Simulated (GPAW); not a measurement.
## Ti chain with a Ge atom bridging one bond: current against bias, fitted and tested on a withheld row

System: Ti chain with a Ge atom bridging one bond, 14 Ti and 1 Ge in the cell. Cell as run: a = 9.000, b = 9.000, c = 32.400 Å, angles 90.0, 90.0, 90.0°, 15 atoms. From the study “Ballistic transport through a Ti chain with a Ge atom bridging one bond, cheap and dear”.

Method: GPAW LCAO, PAW setups; Landauer transmission from Green's functions with principal layers (ASE), zero bias; GPAW LCAO, PAW setups; Landauer transmission from Green's functions with principal layers (ASE), zero bias (GPAW 26.7.0). Settings shared by all rows: DZP basis, PBE, grid spacing 0.2 Å, smearing width 0.1 eV, energies (-3, 3, 0.075) eV, broadening 0.0001 eV, 1×1×3 SCF mesh, 10 k-points along the leads, period 11.5 Å, temperature 500 K. The geometry was built from estimated bond lengths and not relaxed, so the numbers describe this model structure. The run had no spin polarisation, so a magnetic state, which chains and small molecules with open shells often have, wasn't tested. The currents use the zero-bias T(E) throughout, which holds only while the bias is small against the distance to the nearest feature.

Current through one cell, from the zero-bias transmission. not self-consistent under bias; the bias window is split evenly.

Computed values, one withheld:

```
bias (V)  current (μA)
     0.1          24.1
     0.2          48.4
     0.5         122.4
       1         244.7
     1.5             ?
       2         455.2
```

Fit the rows given and predict the current at bias = 1.5 V.

**Law.** With a transmission fixed at zero bias and a window split evenly, the current is odd in the bias: the first term is the conductance and the next ones follow the change of the transmission across the window. In symbols, I = c1 V + c3 V³ + c5 V⁵, with current in μA.

**Fit.** Least squares on 5 rows gives c1 = 243.679, c3 = 2.7513 and c5 = -1.6928.

```
bias (V)  computed     fit  computed − fit
     0.1      24.1   24.37           -0.27
     0.2      48.4   48.76           -0.36
     0.5     122.4  122.13            0.27
       1     244.7  244.74           -0.04
       2     455.2  455.20            0.00
```

In this fit the linear term is a conductance of 3.15 G₀ (G₀ = 77.48 μS).

**Prediction.** At bias = 1.5 V the law predicts 361.95 μA. The computed value is 363.4 μA, 1.45 above the prediction (0.4 % of it). The row lies between fitted rows, so this is an interpolation. The miss is 6.2 times the rms residual of the fit, 0.23.

Cost of the run (GPAW, transmission, PBE, LCAO, Ti14Ge, 15 atoms, k-mesh 1×1×3, basis dzp, transverse mesh 1×1): 7 min of wall time on 1 thread of AMD EPYC 7R43 (Zen 3), shared host.

[Logs are printed without paths, hosts, clocks, repeated set-up lines and the standing remarks that a program may print on its own settings, such as how far it seeks lower states.]

[Hosts, paths, dates, database ids (printed as entryN), source tags and the programs' standing remarks are cut or masked in the printed files.]
